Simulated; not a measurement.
## RbCl (001) on Al(100): work function and capacitance

Aim: how a film of RbCl (001) changes the work function of Al(100), and how thick it looks to a field.

Main program and level: unnamed code; plane-wave DFT, PBE-D3(BJ), built-in PAW, in the first sound run; inputs show where later runs differ.

### 1. The structure

The cell holds 20 atoms: 20 Al. Its edges and angles: a = 6.580 Å, b = 6.580 Å, c = 23.944 Å, α = 90.0°, β = 90.0°, γ = 90.0°. Vacuum lies along c.

### 2. The bare metal

The metal alone, strained to the film's lattice, gives the work function from which the change is counted. The dipole correction removes the false field that a one-sided slab makes across the periodic vacuum, so each face gets a flat vacuum level of its own.

Input file input.yaml:

```yaml
crystal:
  lattice:
    - [6.5799999997, 0.0, 0.0]
    - [0.0, 6.5799999997, 0.0]
    - [0.0, 0.0, 23.9443666564]
  atoms:
    - { symbol: Al, position: [0.1, 0.7, 0.3758712907] }
    - { symbol: Al, position: [0.3, 0.1, 0.3758712907] }
    - { symbol: Al, position: [0.5, 0.5, 0.3758712907] }
    - { symbol: Al, position: [0.7, 0.9, 0.3758712907] }
    - { symbol: Al, position: [0.9, 0.3, 0.3758712907] }
    - { symbol: Al, position: [0.0, 0.0, 0.4586237636] }
    - { symbol: Al, position: [0.2, 0.4, 0.4586237636] }
    - { symbol: Al, position: [0.4, 0.8, 0.4586237636] }
    - { symbol: Al, position: [0.6, 0.2, 0.4586237636] }
    - { symbol: Al, position: [0.8, 0.6, 0.4586237636] }
    - { symbol: Al, position: [0.1, 0.7, 0.5413762364] }
    - { symbol: Al, position: [0.3, 0.1, 0.5413762364] }
    - { symbol: Al, position: [0.5, 0.5, 0.5413762364] }
    - { symbol: Al, position: [0.7, 0.9, 0.5413762364] }
    - { symbol: Al, position: [0.9, 0.3, 0.5413762364] }
    - { symbol: Al, position: [0.0, 0.0, 0.6241287093] }
    - { symbol: Al, position: [0.2, 0.4, 0.6241287093] }
    - { symbol: Al, position: [0.4, 0.8, 0.6241287093] }
    - { symbol: Al, position: [0.6, 0.2, 0.6241287093] }
    - { symbol: Al, position: [0.8, 0.6, 0.6241287093] }
kpoints:
  mp_grid: { grid: [6, 6, 1] }
hamiltonian:
  xc: pbe
  dispersion: d3bj
scf:
  occupations: { method: fermi_dirac, width: 0.1 }
  convergence: { dr2_threshold: 1.0e-09 }
efield:
  axis: 3
  dipole_correction: true
  ramp_position: 0.97
  ramp_width: 0.06
relax:
  f_tol: 0.01
  max_steps: 90
  constraints: [{ sites: [0, 1, 2, 3, 4, 5, 6, 7, 8, 9] }]
output:
  write_potential: true
  write_density: true
  volumetric_format: npy
```

On the command line:

```bash
$ dft run input.yaml --threads 4 --pin off --max-ram 12288MiB --backend cpu --events-out ev --progress --plain --runs-dir out
```

Numbers of over 12 decimals in the logs are rounded to 6 here.

Output:

```text
Engine: dft, aarch64-unknown-linux-gnu
Pseudopotentials: kind: paw
Pseudopotential: Al, paw, valence charge 3, recommended cutoff 420 eV (normal), Al.paw
Functional definition: PBE
  parameter kappa = 0.804
  parameter beta = 0.066725
  exchange = pbe_x(kappa = kappa, mu = beta*pi^2/3)
  correlation = pbe_c(beta = beta)
Crystal: 20 atoms, lattice volume = 1036.705 Å³
Basis set: ecut = 420 eV, 20205 PW (Γ), exchange–correlation on 90×90×324 points (8 copies of the dense FFT grid, shifted against one another)
Bands: 50, of which v1, the nominal top of the filled ones, is band 30 counted from 1 (29 counted from 0)
Symmetry: 20 space group operations
k-points: 11 of 36
Non-local potential: Al, projectors of the file, l = 0: 2, l = 1: 2, l = 2: 1
PAW form: soft (Blöchl's): semilocal exchange-correlation on the pseudo side does not see the compensation charge
PAW one-centre angular grid: Al, 110 points (default); XC on 64 Gauss nodes
Initial density: superposition of atomic densities (neutral atoms: chi_scale 0, normalization atom), corrected by the library's trained network
Initial wavefunctions: pseudopotential atomic-orbital guess
Functional: x = pbe(κ = 0.804, μ = 0.219515), c = pbe(β = 0.066725)
SCF iter   1: F=—  HF=-10749.164743 eV  |F-HF|=—  |Δ(HF+E_count)|=         —  Δρ=1.10e-3  dr2=1.20e-1  ethr=1.77e-3  p=0.000 e·Å  D=2.93e-14 V/Å  ΔV_dip=-0.00 eV  dr2_dipole=7.68e-10  V_vac-E_F(+/−)=4.25/4.25 eV  ⟨swp⟩=8.8  Hψ=3233  notcnv=0
efield: sawtooth ramp at fractional position 0.9700 (set: `efield.ramp_position`, or a place that a band, a saddle search or an elastic batch's reference lends), width 0.0600; the density the first Hamiltonian is built on has a dipole p = 0.000 e·Å; the dipole correction subtracts the counter field D = 2.93e-14 V/Å, which shifts the + side's vacuum level by -0.00 eV against the − side's; the planar-averaged density in the ramp window peaks in size at 1.2e-5 e/Å³
preconditioner: auto → LDOS  [metal: Δε(μ)=0.018 eV  Ē_g=5.934 eV  σ=0.100 eV  W_gap=0.04  n_scr=84 (ndim 8)  ℏωp=8.9 eV  f_vac=0.542  D(μ)=10.16/eV (n_scr^D=38)  β→1.0]
SCF iter   2: F=—  HF=-10749.156432 eV  |F-HF|=—  |Δ(HF+E_count)|=   8.31e-3  Δρ=3.65e-4  dr2=2.12e-3  ethr=1.99e-4  p=0.000 e·Å  D=1.23e-5 V/Å  ΔV_dip=-0.00 eV  dr2_dipole=1.81e-7  V_vac-E_F(+/−)=4.40/4.40 eV  ⟨swp⟩=2.5  Hψ=892  notcnv=0  defer=4
SCF iter   3: F=—  HF=-10749.156659 eV  |F-HF|=—  |Δ(HF+E_count)|=   2.27e-4  Δρ=1.19e-4  dr2=7.13e-4  ethr=3.53e-6  p=0.000 e·Å  D=7.16e-7 V/Å  ΔV_dip=-0.00 eV  dr2_dipole=4.33e-9  V_vac-E_F(+/−)=4.40/4.40 eV  ⟨swp⟩=2.3  Hψ=926  notcnv=0  defer=4
SCF iter   4: F=—  HF=-10749.156637 eV  |F-HF|=—  |Δ(HF+E_count)|=   2.14e-5  Δρ=1.96e-5  dr2=1.48e-5  ethr=1.19e-6  p=-0.000 e·Å  D=-1.36e-7 V/Å  ΔV_dip=0.00 eV  dr2_dipole=2.60e-12  V_vac-E_F(+/−)=4.40/4.40 eV  ⟨swp⟩=2.6  Hψ=919  notcnv=0  defer=4
SCF iter   5: F=—  HF=-10749.156762 eV  |F-HF|=—  |Δ(HF+E_count)|=   1.24e-4  Δρ=4.76e-6  dr2=3.10e-7  ethr=2.47e-8  p=0.000 e·Å  D=1.23e-6 V/Å  ΔV_dip=-0.00 eV  dr2_dipole=2.29e-8  V_vac-E_F(+/−)=4.40/4.40 eV  ⟨swp⟩=2.5  Hψ=1024  notcnv=0  defer=4
SCF iter   6: F=—  HF=-10749.156801 eV  |F-HF|=—  |Δ(HF+E_count)|=   3.94e-5  Δρ=7.91e-7  dr2=2.73e-8  ethr=5.17e-10  p=0.000 e·Å  D=6.02e-7 V/Å  ΔV_dip=-0.00 eV  dr2_dipole=4.53e-10  V_vac-E_F(+/−)=4.40/4.40 eV  ⟨swp⟩=2.4  Hψ=945  notcnv=0  defer=4
SCF iter   7: F=—  HF=-10749.156801 eV  |F-HF|=—  |Δ(HF+E_count)|=   4.82e-8  Δρ=1.85e-7  dr2=1.09e-9  ethr=4.55e-11  p=0.000 e·Å  D=3.31e-7 V/Å  ΔV_dip=-0.00 eV  dr2_dipole=2.19e-11  V_vac-E_F(+/−)=4.40/4.40 eV  ⟨swp⟩=2.1  Hψ=832  notcnv=0  defer=4
SCF iter   8: F=-10749.156801 eV  HF=-10749.156801 eV  |F-HF|=2.91e-11  |Δ(HF+E_count)|=   2.85e-9  Δρ=2.97e-8  dr2=5.88e-11  ethr=1.67e-12  p=0.000 e·Å  D=8.10e-8 V/Å  ΔV_dip=-0.00 eV  dr2_dipole=4.47e-12  V_vac-E_F(+/−)=4.40/4.40 eV  ⟨swp⟩=9.8  Hψ=3332  notcnv=0
SCF 1 converged in 8 iterations: F = -10749.156801 eV  dr2 = 5.88e-11
  greatest PAW one-centre occupation: 0.480 electrons in one spin orbital (limit 2), on the Al atom at site 19 (counted from 0), in its partial waves of l = 0
relax step   1: F+E_penalty+E_count = -10749.15680106 eV  Δ(F+E_penalty+E_count) = +0.000e0 eV  max|allowed force component| = 1.169e-1 eV/Å  Δτ_max = 0.0000 Å  (8 SCF iters, accepted)
Initial density: handed on by an earlier stage of this run
Initial wavefunctions: those handed on with the density
iter 1 solved again at ethr=1.33e-4 eV; its pass at ethr=3.10e-3 eV (dr2=8.00e-2 eV) is discarded
SCF iter   1: F=—  HF=-10749.172946 eV  |F-HF|=—  |Δ(HF+E_count)|=         —  Δρ=8.86e-4  dr2=7.92e-2  ethr=1.33e-4  p=0.000 e·Å  D=7.80e-8 V/Å  ΔV_dip=-0.00 eV  dr2_dipole=1.11e-2  V_vac-E_F(+/−)=4.40/4.40 eV  ⟨swp⟩=1.2  Hψ=1831  notcnv=0  defer=12
efield: sawtooth ramp at fractional position 0.9700 (set: `efield.ramp_position`, or a place that a band, a saddle search or an elastic batch's reference lends), width 0.0600; the density the first Hamiltonian is built on has a dipole p = 0.000 e·Å; the dipole correction subtracts the counter field D = 7.80e-8 V/Å, which shifts the + side's vacuum level by -0.00 eV against the − side's; the planar-averaged density in the ramp window peaks in size at 4.8e-8 e/Å³
preconditioner: auto → LDOS  [metal: Δε(μ)=0.040 eV  Ē_g=5.961 eV  σ=0.100 eV  W_gap=0.10  n_scr=84 (ndim 8)  ℏωp=8.9 eV  f_vac=0.541  D(μ)=10.35/eV (n_scr^D=38)  β→1.0]
SCF iter   2: F=—  HF=-10749.164728 eV  |F-HF|=—  |Δ(HF+E_count)|=   8.22e-3  Δρ=2.82e-4  dr2=3.41e-3  ethr=1.32e-4  p=-0.000 e·Å  D=-1.17e-5 V/Å  ΔV_dip=0.00 eV  dr2_dipole=7.86e-4  V_vac-E_F(+/−)=4.39/4.39 eV  ⟨swp⟩=1.8  Hψ=736  notcnv=0  defer=12
SCF iter   3: F=—  HF=-10749.164603 eV  |F-HF|=—  |Δ(HF+E_count)|=   1.25e-4  Δρ=1.23e-4  dr2=6.07e-4  ethr=5.68e-6  p=0.001 e·Å  D=1.53e-4 V/Å  ΔV_dip=-0.00 eV  dr2_dipole=7.97e-6  V_vac-E_F(+/−)=4.39/4.39 eV  ⟨swp⟩=2.2  Hψ=887  notcnv=0  defer=12
SCF iter   4: F=—  HF=-10749.164536 eV  |F-HF|=—  |Δ(HF+E_count)|=   6.64e-5  Δρ=1.23e-5  dr2=2.27e-6  ethr=1.01e-6  p=0.001 e·Å  D=1.27e-4 V/Å  ΔV_dip=-0.00 eV  dr2_dipole=1.04e-8  V_vac-E_F(+/−)=4.39/4.39 eV  ⟨swp⟩=2.3  Hψ=836  notcnv=0  defer=12
SCF iter   5: F=—  HF=-10749.164699 eV  |F-HF|=—  |Δ(HF+E_count)|=   1.63e-4  Δρ=3.76e-6  dr2=3.54e-7  ethr=3.78e-9  p=0.001 e·Å  D=1.04e-4 V/Å  ΔV_dip=-0.00 eV  dr2_dipole=3.04e-9  V_vac-E_F(+/−)=4.39/4.39 eV  ⟨swp⟩=3.1  Hψ=1273  notcnv=0  defer=12
[...]
SCF iter   1: F=—  HF=-10749.167343 eV  |F-HF|=—  |Δ(HF+E_count)|=         —  Δρ=2.67e-4  dr2=6.71e-3  ethr=1.42e-4  p=0.000 e·Å  D=8.12e-5 V/Å  ΔV_dip=-0.00 eV  dr2_dipole=7.02e-4  V_vac-E_F(+/−)=4.39/4.39 eV  ⟨swp⟩=2.1  Hψ=1220  notcnv=0  defer=15
efield: sawtooth ramp at fractional position 0.9700 (set: `efield.ramp_position`, or a place that a band, a saddle search or an elastic batch's reference lends), width 0.0600; the density the first Hamiltonian is built on has a dipole p = 0.000 e·Å; the dipole correction subtracts the counter field D = 8.12e-5 V/Å, which shifts the + side's vacuum level by -0.00 eV against the − side's; the planar-averaged density in the ramp window peaks in size at 9.7e-8 e/Å³
preconditioner: auto → LDOS  [metal: Δε(μ)=0.009 eV  Ē_g=5.941 eV  σ=0.100 eV  W_gap=0.02  n_scr=84 (ndim 8)  ℏωp=8.9 eV  f_vac=0.540  D(μ)=10.11/eV (n_scr^D=38)  β→1.0]
SCF iter   2: F=—  HF=-10749.166613 eV  |F-HF|=—  |Δ(HF+E_count)|=   7.30e-4  Δρ=7.80e-5  dr2=3.60e-4  ethr=1.12e-5  p=0.000 e·Å  D=8.13e-5 V/Å  ΔV_dip=-0.00 eV  dr2_dipole=9.86e-5  V_vac-E_F(+/−)=4.39/4.40 eV  ⟨swp⟩=1.0  Hψ=638  notcnv=0  defer=15
SCF iter   3: F=—  HF=-10749.166596 eV  |F-HF|=—  |Δ(HF+E_count)|=   1.70e-5  Δρ=2.88e-5  dr2=2.98e-5  ethr=6.00e-7  p=0.001 e·Å  D=9.58e-5 V/Å  ΔV_dip=-0.00 eV  dr2_dipole=1.50e-7  V_vac-E_F(+/−)=4.39/4.40 eV  ⟨swp⟩=2.0  Hψ=855  notcnv=0  defer=15
SCF iter   4: F=—  HF=-10749.166751 eV  |F-HF|=—  |Δ(HF+E_count)|=   1.55e-4  Δρ=4.88e-6  dr2=9.86e-7  ethr=4.97e-8  p=0.001 e·Å  D=8.81e-5 V/Å  ΔV_dip=-0.00 eV  dr2_dipole=4.75e-8  V_vac-E_F(+/−)=4.39/4.40 eV  ⟨swp⟩=2.8  Hψ=1009  notcnv=0  defer=15
SCF iter   5: F=—  HF=-10749.166791 eV  |F-HF|=—  |Δ(HF+E_count)|=   4.00e-5  Δρ=1.20e-6  dr2=6.31e-8  ethr=1.64e-9  p=0.001 e·Å  D=9.24e-5 V/Å  ΔV_dip=-0.00 eV  dr2_dipole=8.87e-10  V_vac-E_F(+/−)=4.39/4.40 eV  ⟨swp⟩=2.8  Hψ=889  notcnv=0  defer=15
SCF iter   6: F=—  HF=-10749.166791 eV  |F-HF|=—  |Δ(HF+E_count)|=   3.71e-8  Δρ=3.35e-7  dr2=5.80e-9  ethr=1.05e-10  p=0.001 e·Å  D=9.66e-5 V/Å  ΔV_dip=-0.00 eV  dr2_dipole=2.41e-10  V_vac-E_F(+/−)=4.39/4.40 eV  ⟨swp⟩=2.4  Hψ=859  notcnv=0  defer=15
SCF iter   7: F=-10749.166791 eV  HF=-10749.166791 eV  |F-HF|=7.79e-10  |Δ(HF+E_count)|=   8.51e-9  Δρ=6.58e-8  dr2=1.20e-10  ethr=1.67e-12  p=0.001 e·Å  D=9.71e-5 V/Å  ΔV_dip=-0.00 eV  dr2_dipole=2.22e-11  V_vac-E_F(+/−)=4.39/4.40 eV  ⟨swp⟩=8.8  Hψ=3052  notcnv=0
SCF 3 converged in 7 iterations: F = -10749.166791 eV  dr2 = 1.20e-10
relax step   3: F+E_penalty+E_count = -10749.16679086 eV  Δ(F+E_penalty+E_count) = -2.092e-3 eV  max|allowed force component| = 4.064e-3 eV/Å  Δτ_max = 0.0169 Å  (7 SCF iters, accepted)
NSCF: frozen V_eff on 11 k-points
the band table was solved once a step of the walk had ended and its energy, with any forces and stress, was formed, with the checks that follow a solve (3291 applications of the Hamiltonian). They found nothing against the state; the energy, forces and stress were not computed again (output.eigenvalues in the input reference)
WARN: The output density's exchange-correlation potential varies sharply where the density is thin. Do not read a vacuum level from v_tot or v_xc, or from such a field of the output density. On a cell that repeats whose density bears no net charge and no dipole along the vacuum's axis use v_es (v_loc + v_h of the components); under efield.dipole_correction with no amplitude use v_es + v_field, which holds any externa [...]
SCF converged after 7 iterations
Free energy (F): -10749.166791 eV
Harris-Foulkes:  -10749.166791 eV  (|F-HF|=7.79e-10)
Internal energy: -10748.844456 eV  (E = F + TS)
E sigma→0 (E₀):  -10749.005623 eV
Entropy (-TS):   -0.322335 eV (-16.117 meV/atom)
Fermi energy:    -0.388264 eV
Dipole field:    D = 0.000100 V/Å  (p = 0.000572 e·Å, saw-weighted, corrected)
Work function:   Φ+ = 4.3933 eV   Φ− = 4.3957 eV
Levels:          The Fermi level and band energies are counted from a zero that moves with the ramp; work functions are not
--- Per-component energies (eV) ---
  E_band       = -261.098047
  E_kinetic    = 420.064277
  E_local      = -13288.261128  (includes V_loc(G=0)·N_el)
  E_nonlocal   = 209.551583
  E_hartree    = 6511.285571
  E_xc         = -775.497819
  E_vxc        = -553.354423  (∫ρ·V_xc dr)
  E_paw        = -9344.745847  (= ΣΔE_a)
  E_vpaw       = -71.668988  (= ΣTr[D̂ρ^β])
  E_aug_tail   = -0.000041  (compensation charges beyond the density's cutoff)
  E_efield     = 0.000000  (sawtooth field / dipole correction)
  E_vefield    = 0.000099  (∫n·V_field dr)
  E_ewald      = 5523.363497
  E_disp       = -4.604549  (pairwise vdW)
  E_smearing   = -0.322335  (= −TS)
  E_closure    = 0.000000  (closes the sum)
  Σ components = -10749.166791   (vs F -10749.166791, Δ=0.00e0)
--- Forces (eV/Å), atoms counted from 1 ---
  atom   1  Al     0.00000000     0.00000000    -0.02523788
  atom   2  Al     0.00000000     0.00000000    -0.02523788
  atom   3  Al    -0.00000000     0.00000000    -0.02523788
  atom   4  Al    -0.00000000     0.00000000    -0.02523788
  atom   5  Al    -0.00000000     0.00000000    -0.02523788
  atom   6  Al    -0.00000000     0.00000000     0.02208831
  atom   7  Al    -0.00000000     0.00000000     0.02208831
  atom   8  Al    -0.00000000     0.00000000     0.02208831
  atom   9  Al    -0.00000000     0.00000000     0.02208831
  atom  10  Al    -0.00000000     0.00000000     0.02208831
  atom  11  Al     0.00000000    -0.00000000    -0.00091627
  atom  12  Al     0.00000000    -0.00000000    -0.00091627
  atom  13  Al     0.00000000    -0.00000000    -0.00091627
  atom  14  Al     0.00000000    -0.00000000    -0.00091627
  atom  15  Al    -0.00000000    -0.00000000    -0.00091627
  atom  16  Al     0.00000000    -0.00000000     0.00406373
  atom  17  Al     0.00000000    -0.00000000     0.00406373
  atom  18  Al     0.00000000    -0.00000000     0.00406373
  atom  19  Al     0.00000000    -0.00000000     0.00406373
  atom  20  Al     0.00000000    -0.00000000     0.00406373
  max |Σ_I F_I| component: 1.05e-5 eV/Å
--- Band table (eV; the first three rows and the last of 11) ---
  k-point 0: bands = [... 26 lower, -1.1053, -1.1053, -1.1053, -0.4227, -0.4227, -0.4227, -0.4227, 1.1177, ... 16 higher]
  k-point 1: bands = [... 26 lower, -1.5991, -1.5670, -0.9091, -0.7416, 0.2395, 0.2764, 0.4485, 0.5527, ... 16 higher]
  k-point 2: bands = [... 26 lower, -0.9487, -0.7650, -0.6127, -0.5825, -0.5444, -0.1571, 0.3936, 0.4610, ... 16 higher]
  k-point 10: bands = [... 26 lower, -1.1350, -1.1350, -1.1350, -1.1350, -0.3637, -0.3576, -0.2968, -0.2968, ... 16 higher]
--- Relaxed structure (3 steps of the walk, 3 accepted, 0 SCFs on fresh bases) ---
  F+E_penalty+E_count = -10749.16679086 eV   max|allowed force component| = 4.064e-3 eV/Å
  atoms:
    - { symbol: Al, position: [0.1, 0.7, 0.375871] }
    - { symbol: Al, position: [0.3, 0.1, 0.375871] }
    - { symbol: Al, position: [0.5, 0.5, 0.375871] }
    - { symbol: Al, position: [0.7, 0.9, 0.375871] }
    - { symbol: Al, position: [0.9, 0.3, 0.375871] }
    - { symbol: Al, position: [0.0, 0.0, 0.4586237636] }
    - { symbol: Al, position: [0.2, 0.4, 0.4586237636] }
    - { symbol: Al, position: [0.4, 0.8, 0.4586237636] }
    - { symbol: Al, position: [0.6, 0.2, 0.4586237636] }
    - { symbol: Al, position: [0.8, 0.6, 0.4586237636] }
    - { symbol: Al, position: [0.1, 0.7, 0.539800] }
    - { symbol: Al, position: [0.3, 0.1, 0.539800] }
    - { symbol: Al, position: [0.5, 0.5, 0.539800] }
    - { symbol: Al, position: [0.7, 0.9, 0.539800] }
    - { symbol: Al, position: [0.9, 0.3, 0.539800] }
    - { symbol: Al, position: [0, 0, 0.622951] }
    - { symbol: Al, position: [0.2, 0.4, 0.622951] }
    - { symbol: Al, position: [0.4, 0.8, 0.622951] }
    - { symbol: Al, position: [0.6, 0.2, 0.622951] }
    - { symbol: Al, position: [0.8, 0.6, 0.622951] }
```

Elapsed: 36 s, on 4 threads of Arm Neoverse V1, shared host; peak memory 1.5 GiB.

Relaxation path:

```csv
step,energy less that of the first step (eV),largest force component (eV/Å)
1,0.0000,0.1169
2,-0.0079,0.0381
3,-0.0100,0.0041
```

Forces are held to the 20 operations that the run works with; a distortion that breaks them can't arise in this run.

The atoms that moved most (Å):

| atom | dx | dy | dz | length |
| --- | --- | --- | --- | --- |
| Al13 | 0.000 | 0.000 | -0.038 | 0.038 |
| Al14 | 0.000 | 0.000 | -0.038 | 0.038 |
| Al11 | 0.000 | 0.000 | -0.038 | 0.038 |
| Al15 | 0.000 | 0.000 | -0.038 | 0.038 |
| Al12 | 0.000 | 0.000 | -0.038 | 0.038 |
| Al16 | 0.000 | 0.000 | -0.028 | 0.028 |
| Al18 | 0.000 | 0.000 | -0.028 | 0.028 |
| Al17 | 0.000 | 0.000 | -0.028 | 0.028 |

Numbers from this step:

```
energy at zero smearing   : -10749.0056 eV
work function, upper face : 4.393 eV
dipole along the normal   : 5.72e-4 e·Å
```

Running mean over 1.981 and then 3.29 Å of the planar mean; the ramp of the sawtooth is left out. Electron's electrostatic potential energy less the Fermi level against z:

```
z (Å)  electron's electrostatic potential energy less the Fermi level (eV)
  3.0                                                                 4.40
  3.5                                                                 4.39
  4.0                                                                 4.39
  4.5                                                                 4.38
  5.0                                                                 4.36
  5.5                                                                 4.26
  6.0                                                                 3.97
  6.5                                                                 3.34
  7.0                                                                 2.36
  7.5                                                                 1.13
  8.0                                                               -0.163
  8.5                                                                -1.44
  9.0                                                                -2.62
  9.5                                                                -3.53
 10.0                                                                -4.09
 10.5                                                                -4.34
 11.0                                                                -4.41
 11.5                                                                -4.43
 12.0                                                                -4.43
 12.5                                                                -4.42
 13.0                                                                -4.39
 13.5                                                                -4.30
 14.0                                                                -4.00
 14.5                                                                -3.38
 15.0                                                                -2.42
 15.5                                                                -1.22
 16.0                                                               0.0598
 16.5                                                                 1.35
 17.0                                                                 2.54
 17.5                                                                 3.46
 18.0                                                                 4.04
 18.5                                                                 4.28
 19.0                                                                 4.36
 19.5                                                                 4.38
 20.0                                                                 4.39
 20.5                                                                 4.39
```

The relaxation took 3 steps and lowered the energy by 0.0100 eV; the largest force on the free atoms ends at 0.0041 eV/Å.

The work function of the upper face is 4.39 eV.

[end of part 1 of 5]

[Logs are printed without paths, hosts, clocks, repeated set-up lines and the standing remarks that a program may print on its own settings, such as how far it seeks lower states.]

[Hosts, paths, dates, database ids (printed as entryN), source tags and the programs' standing remarks are cut or masked in the printed files.]

[Maps of the electrostatic potential energy from the program leave out the sawtooth potential of an applied field or a dipole correction, so their vacuum need not be flat; planar profiles and work functions include it.]
